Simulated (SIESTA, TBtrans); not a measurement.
# Green-function transport: 9 atomic layers of ZnS(001), S-terminated, between Pd(100) leads (relaxed at zero bias, lead layers held), part 2 of 2

Which level of theory is enough for the transmission of 9 atomic layers of ZnS(001), S-terminated, between Pd(100) leads (relaxed at zero bias, lead layers held)? The current runs along the third cell vector; the first and last atoms are layers of the leads.

SIESTA 5.4.2 and TBtrans 5.4.2; PBE, numerical atomic orbitals (DZP), PseudoDojo norm-conserving files converted to PSML; other levels are named step by step (the session's first sound run).

So far, conductance (G₀): step 5 (transmission at zero bias, case PBE, DZP, periodic) 0.0141. Also open channels of the lead: step 5 3.16.

In doubt: a PseudoDojo file used here is known to give poor structures and forces (steps 6, 7), which bears on pressures, cells, forces and phonons.

## 6. Self-consistent junction, 0 V, case basis SZP

This step: PBE, numerical atomic orbitals (SZP), PseudoDojo norm-conserving files converted to PSML; periodic run of the junction (SIESTA 5.4.2).

Changed here: basis SZP. A smaller basis is cheaper as a rule and a larger one more complete; the conductance shows what that is worth. The electrode was run again at this level first.

DEV.fdf reads:

```
SystemLabel DEV
NumberOfAtoms 35
NumberOfSpecies 3
%block ChemicalSpeciesLabel
  1 46 Pd
  2 16 S
  3 30 Zn
%endblock ChemicalSpeciesLabel
LatticeConstant 1.0 Ang
%block LatticeVectors
  3.940000 0.000000 0.000000
  0.000000 3.940000 0.000000
  0.000000 0.000000 37.463326
%endblock LatticeVectors
AtomicCoordinatesFormat Ang
%block AtomicCoordinatesAndAtomicSpecies
  0.000000 0.000000 0.985000 1
  1.970000 1.970000 0.985000 1
  1.970000 0.000000 2.955000 1
  0.000000 1.970000 2.955000 1
  0.000000 0.000000 4.925000 1
  1.970000 1.970000 4.925000 1
  1.970000 0.000000 6.895000 1
  0.000000 1.970000 6.895000 1
  -0.000000 0.000000 8.894876 1
  1.970000 1.970000 8.830023 1
  1.970000 0.000000 10.804771 1
  0.000000 1.970000 10.938043 1
  0.000000 0.000000 12.376642 2
  1.970000 0.000000 13.759597 3
  1.970000 1.970000 15.087457 2
  -0.000000 1.970000 16.419930 3
  0.000000 -0.000000 17.748801 2
  1.970000 -0.000000 19.075925 3
  1.970000 1.970000 20.406960 2
  0.000000 1.970000 21.732241 3
  0.000000 0.000000 23.115479 2
  1.970000 0.000000 24.554750 1
  -0.000000 1.970000 24.689008 1
  0.000000 -0.000000 26.597850 1
  1.970000 1.970000 26.662954 1
  1.970000 0.000000 28.602828 1
  0.000000 1.970000 28.597749 1
  0.000000 0.000000 30.568326 1
  1.970000 1.970000 30.568326 1
  1.970000 0.000000 32.538326 1
  0.000000 1.970000 32.538326 1
  0.000000 0.000000 34.508326 1
  1.970000 1.970000 34.508326 1
  1.970000 0.000000 36.478326 1
  0.000000 1.970000 36.478326 1
%endblock AtomicCoordinatesAndAtomicSpecies
XC.Functional GGA
XC.Authors PBE
PAO.BasisSize SZP
PAO.EnergyShift 0.01 Ry
PAO.SplitNorm 0.15
Mesh.Cutoff 300 Ry
ElectronicTemperature 300 K
Spin non-polarized
MaxSCFIterations 200
SCF.MustConverge true
SCF.DM.Tolerance 0.0001
SCF.H.Tolerance 0.001 eV
SCF.Mixer.Method Pulay
SCF.Mixer.Weight 0.05
SCF.Mixer.History 10
WriteMullikenPop 1
%block kgrid.MonkhorstPack
  8 0 0 0.0
  0 8 0 0.0
  0 0 2 0.0
%endblock kgrid.MonkhorstPack
%block TS.Elecs
  Left
  Right
%endblock TS.Elecs
%block TS.Elec.Left
  HS ELEC.TSHS
  DM-init bulk
  chemical-potential Left
  semi-inf-direction -A3
  electrode-position 1
  bulk true
  Eta 0.0001 eV
  Out-of-core true
  tbt.Out-of-core false
%endblock TS.Elec.Left
%block TS.Elec.Right
  HS ELEC.TSHS
  DM-init bulk
  chemical-potential Right
  semi-inf-direction +A3
  electrode-position end -1
  bulk true
  Eta 0.0001 eV
  Out-of-core true
  tbt.Out-of-core false
%endblock TS.Elec.Right
%block TS.ChemPots
  Left
  Right
%endblock TS.ChemPots
%block TS.ChemPot.Left
  mu V/2
  contour.eq
    begin
      C-Left
      T-Left
    end
%endblock TS.ChemPot.Left
%block TS.Contour.C-Left
  part circle
  from -150.0 eV + V/2 to -10 kT + V/2
  points 40
  method g-legendre
%endblock TS.Contour.C-Left
%block TS.Contour.T-Left
  part tail
  from prev to inf
  points 10
  method g-fermi
%endblock TS.Contour.T-Left
%block TS.ChemPot.Right
  mu -V/2
  contour.eq
    begin
      C-Right
      T-Right
    end
%endblock TS.ChemPot.Right
%block TS.Contour.C-Right
  part circle
  from -150.0 eV - V/2 to -10 kT - V/2
  points 40
  method g-legendre
%endblock TS.Contour.C-Right
%block TS.Contour.T-Right
  part tail
  from prev to inf
  points 10
  method g-fermi
%endblock TS.Contour.T-Right
TS.Elecs.Neglect.Principal true
TS.Contours.Eq.Pole 2.5 eV
%block TS.Contours.nEq
  neq
%endblock TS.Contours.nEq
%block TS.Contour.nEq.neq
  part line
  from -|V|/2 - 5 kT to |V|/2 + 5 kT
  delta 0.02 eV
  method mid-rule
%endblock TS.Contour.nEq.neq
Diag.ParallelOverK true
SaveElectrostaticPotential true
DM.UseSaveDM true
SolutionMethod diagon
TS.HS.Save true
```

On the command line:

```sh
> OMP_NUM_THREADS=1 mpirun -n 4 siesta DEV.fdf > szp.scf0.out
```

It took 5.3 min on 4 MPI ranks of Arm Neoverse V2, shared host; peak memory 1.3 GiB.

This step gave:

* free energy: -120070.3832 eV
* Fermi energy: -4.621 eV
* orbitals: 435
* lead step: 0.003047 eV

Counted from each run's Fermi level, the end layer's on-site energies lie 0.0030 eV from those of the bulk electrode, a small step on average. The largest force on an atom between the electrode layers is 0.41 eV/Å.

## 7. T(E) at 0 V, case basis SZP

This step: PBE, numerical atomic orbitals (SZP), PseudoDojo norm-conserving files converted to PSML; Hamiltonian of the periodic cell between leads' self-energies (TBtrans 5.4.2).

TBT.fdf reads:

```
TS.Voltage 0 eV
TBT.HS DEV.TSHS
%block TBT.k
  14 0 0 0.0
  0 14 0 0.0
  0 0 1 0.0
%endblock TBT.k
%block TBT.Contour.line
  from -1.02 eV to 1.02 eV
  delta 0.04 eV
  method mid-rule
%endblock TBT.Contour.line
TBT.T.Bulk true
TBT.DOS.Gf true
TBT.T.Eig 0
TBT.Elecs.Eta 0.0001 eV
%include DEV.fdf
```

On the command line:

```sh
> OMP_NUM_THREADS=1 mpirun -n 4 tbtrans TBT.fdf > szp.tbt0.out
```

Elapsed: 2.2 min, on 4 MPI ranks; peak memory 0.2 GiB.

This step gave:

| Quantity | Value |
| --- | --- |
| transmission at the Fermi level | 0.004327 |
| open channels of the lead | 3.078 |
| conductance | 0.003553 G₀ |
| conductance per area | 1.77e12 S/m² |

One spin. Table of transmission by energy, zero at the Fermi level:

| energy (eV) | transmission |
| --- | --- |
| -1.000 | 0.00205 |
| -0.960 | 0.00192 |
| -0.880 | 0.00168 |
| -0.840 | 0.00174 |
| -0.800 | 0.00150 |
| -0.720 | 0.00127 |
| -0.680 | 0.00128 |
| -0.640 | 0.00140 |
| -0.560 | 0.00129 |
| -0.520 | 0.00145 |
| -0.440 | 0.00111 |
| -0.400 | 0.00119 |
| -0.360 | 0.00126 |
| -0.280 | 0.00169 |
| -0.240 | 0.00199 |
| -0.200 | 0.00226 |
| -0.120 | 0.00324 |
| -0.080 | 0.00278 |
| -0.040 | 0.00341 |
| 0.000 | 0.00433 |
| 0.040 | 0.00283 |
| 0.080 | 0.00203 |
| 0.120 | 0.0166 |
| 0.200 | 0.00135 |
| 0.240 | 0.00154 |
| 0.280 | 0.00167 |
| 0.320 | 0.00867 |
| 0.360 | 0.00139 |
| 0.400 | 8.3e-4 |
| 0.440 | 7.8e-4 |
| 0.520 | 4.1e-4 |
| 0.560 | 3.5e-4 |
| 0.640 | 2.9e-4 |
| 0.680 | 2.8e-4 |
| 0.720 | 2.7e-4 |
| 0.800 | 2.7e-4 |
| 0.840 | 2.7e-4 |
| 0.880 | 2.8e-4 |
| 0.960 | 3.0e-4 |
| 1.000 | 3.1e-4 |

The conductance is 0.00355 G0, 0.25 times that of the case PBE, DZP, periodic. That is a thermal mean; T at the Fermi level itself gives 0.00433 G0, and T(E) is not smooth near it. Per area that is a resistance of 0.564 Ω µm².

## 8. The ladder of levels

This step: transmission of one junction over levels of basis, functional and code, with cost (SIESTA post-processed).

The levels are set side by side. They share one geometry, unless a row names other leads, so they differ by the settings that each row names.

Times from shared hosts. Ladder, by row:

| level | program | T at E_F, sum over listed spins | conductance (G0) | r.m.s. of T(E) from the first row | core-minutes, all zero-bias steps |
| --- | --- | --- | --- | --- | --- |
| PBE, DZP, periodic | TBtrans | 0.01514 | 0.01414 | 0 | 75.8 |
| basis SZP | TBtrans | 0.004327 | 0.003553 | 0.006323 | 31.06 |

1e-10 stands for smaller values and for energies where a level's lead has no channel. The transmission by energy, zero at the Fermi level:

| energy (eV) | PBE, DZP, periodic | basis SZP |
| --- | --- | --- |
| -1.000 | 0.00454 | 0.00205 |
| -0.920 | 0.00420 | 0.00177 |
| -0.880 | 0.00412 | 0.00168 |
| -0.800 | 0.00383 | 0.00150 |
| -0.720 | 0.00395 | 0.00127 |
| -0.640 | 0.00396 | 0.00140 |
| -0.600 | 0.00392 | 0.00130 |
| -0.520 | 0.00404 | 0.00145 |
| -0.440 | 0.00412 | 0.00111 |
| -0.360 | 0.00475 | 0.00126 |
| -0.320 | 0.00514 | 0.00142 |
| -0.240 | 0.00661 | 0.00199 |
| -0.160 | 0.00808 | 0.00254 |
| -0.120 | 0.00920 | 0.00324 |
| -0.040 | 0.0137 | 0.00341 |
| 0.000 | 0.0151 | 0.00433 |
| 0.040 | 0.0165 | 0.00283 |
| 0.120 | 0.0116 | 0.0166 |
| 0.160 | 0.0120 | 0.00220 |
| 0.240 | 0.00843 | 0.00154 |
| 0.280 | 0.0124 | 0.00167 |
| 0.320 | 0.00958 | 0.00867 |
| 0.360 | 0.00851 | 0.00139 |
| 0.440 | 0.00557 | 7.8e-4 |
| 0.520 | 0.00482 | 4.1e-4 |
| 0.600 | 0.00497 | 3.1e-4 |
| 0.640 | 0.00522 | 2.9e-4 |
| 0.720 | 0.00596 | 2.7e-4 |
| 0.800 | 0.00710 | 2.7e-4 |
| 0.880 | 0.00877 | 2.8e-4 |
| 0.920 | 0.00984 | 2.9e-4 |
| 1.000 | 0.0126 | 3.1e-4 |

## 9. Summary of results

```yaml
conductance_pbe_dzp_periodic: 0.0141 G₀
conductance_basis_szp: 0.00355 G₀
largest_force_component_left_on_a_free_atom_in_the_relaxation_shown_at_its_settings: 0.0866 eV/Å
```

The conductance is 0.0141 G0 by PBE, DZP, periodic and spans 0.00355 (basis SZP) to 0.0141 G0 (PBE, DZP, periodic) over the 2 levels of the ladder counted here; side tests aren't counted. So the choice decides the result. In the case PBE, DZP, periodic the junction passes 0.44 % of what the lead's channels allow, which is tunnelling. Among rungs that give a conductance the cost spans 31 to 76 core-minutes on shared hosts, where costs within about 30 % count as alike and the number of cycles enters too; no other level comes within 10 % of the conductance by PBE, DZP, periodic. In the case basis SZP T(E) doesn't run one way near the Fermi level; it lies from 0.0020 to 0.0043 within 0.08 eV. The transverse mesh and the energy step were not refined, so the conductance is not shown to be converged. The join to the bulk electrodes is poor in 1 of the transmission runs shown, as the density of states beside them shows, so differences of a few per cent between cases aren't significant. The barrier is strained to the lead's lattice, with one termination and registry; semilocal functionals give it too small a gap. Of the session's 8 records, 1 is not shown: repeated electrode runs and relaxations, cycles of the same form as earlier ones, some side tests of settings, or summaries that rest on unsound runs.

[Logs are printed without paths, hosts, clocks, repeated set-up lines and the standing remarks that a program may print on its own settings, such as how far it seeks lower states.]

[Hosts, paths, dates, database ids (printed as entryN), source tags and the programs' standing remarks are cut or masked in the printed files.]
